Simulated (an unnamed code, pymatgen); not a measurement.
**Powder indexing, worked**

Radiation: neutrons of λ = 1 Å (absorption by In left out). One phase. It contains In, Ag, Ga, Zn and S.

Calculated pattern (pymatgen): kinematic powder neutron diffraction, constant wavelength, bound coherent scattering lengths of natural elements, Lorentz factor 1/(sin² θ cos θ), nuclear scattering alone, no thermal factor. In this Laue class inequivalent planes fall at the same angle; a line is named by one strong member, which may differ between radiations. Listed are lines of intensity 0.1 or more between 0° and 25°.

```tsv
2θ (°)	I
10.600	2.0
11.297	4.8
14.122	1.3
17.690	100.0
20.023	9.2
21.292	3.7
22.707	0.7
23.047	1.6
```

**Task.** Index the lines, give the cell and say what the absences tell of the space group.

The lines index on tetragonal axes, where 1/d² = (h² + k²)/a² + l²/c². Least squares over the listed lines gives 1/a² = 0.030221 and 1/c² = 0.008532 Å⁻².

```
2θ (°)  1/d² obs  hkl  1/d² calc
10.600   0.03413  002    0.03413
11.297   0.03875  101    0.03875
14.122   0.06044  110    0.06044
17.690   0.09457  112    0.09457
20.023   0.12089  200    0.12088
21.292   0.13652  004    0.13652
22.707   0.15502  202    0.15501
23.047   0.15963  211    0.15964
```

Cell: a = 5.7523 Å, c = 10.8260 Å; volume 358.2 Å³.

All indices obey h+k+l=2n, so the lattice is body-centred (I). The space group sets no further condition on zones or rows. Absences alone leave I4, I-4, I4/m, I422, I4mm, I-4m2, I-42m and I4/mmm; intensities must choose among them.

The lines alone don't give the cell's content. In the model, 2 formula units of ZnInGaAgS4 fill the cell, 22.4 Å³ a site, density 4.51 g/cm³.

Structure used (ZnInGaAgS4, I-4 (no. 82)):

| site | atom | x | y | z |
| --- | --- | --- | --- | --- |
| 2b | In | 1/2 | 1/2 | 0 |
| 2d | Ag | 1/2 | 0 | 1/4 |
| 2c | Ga | 0 | 1/2 | 1/4 |
| 2a | Zn | 0 | 0 | 0 |
| 8g | S | 0.2089 | 0.7577 | 0.1312 |

A made-up structure: cell and coordinates come from a PBEsol relaxation of a made-up starting structure.

Wall times of the underlying runs (ZnInGaAgS4), all on 4 threads of Arm Neoverse V1, shared host:

| program | run | level | atoms | k-mesh | cutoff | wall time |
| --- | --- | --- | --- | --- | --- | --- |
| pymatgen | neutron powder pattern | – | – | – | – | 1.4 s |
| unnamed code | cell relaxation | PBEsol | 8 | 6×6×6 | 420 eV | 77 s |

[Logs are printed without paths, hosts, clocks, repeated set-up lines and the standing remarks that a program may print on its own settings, such as how far it seeks lower states.]

[A formula made up here can match a known compound.]
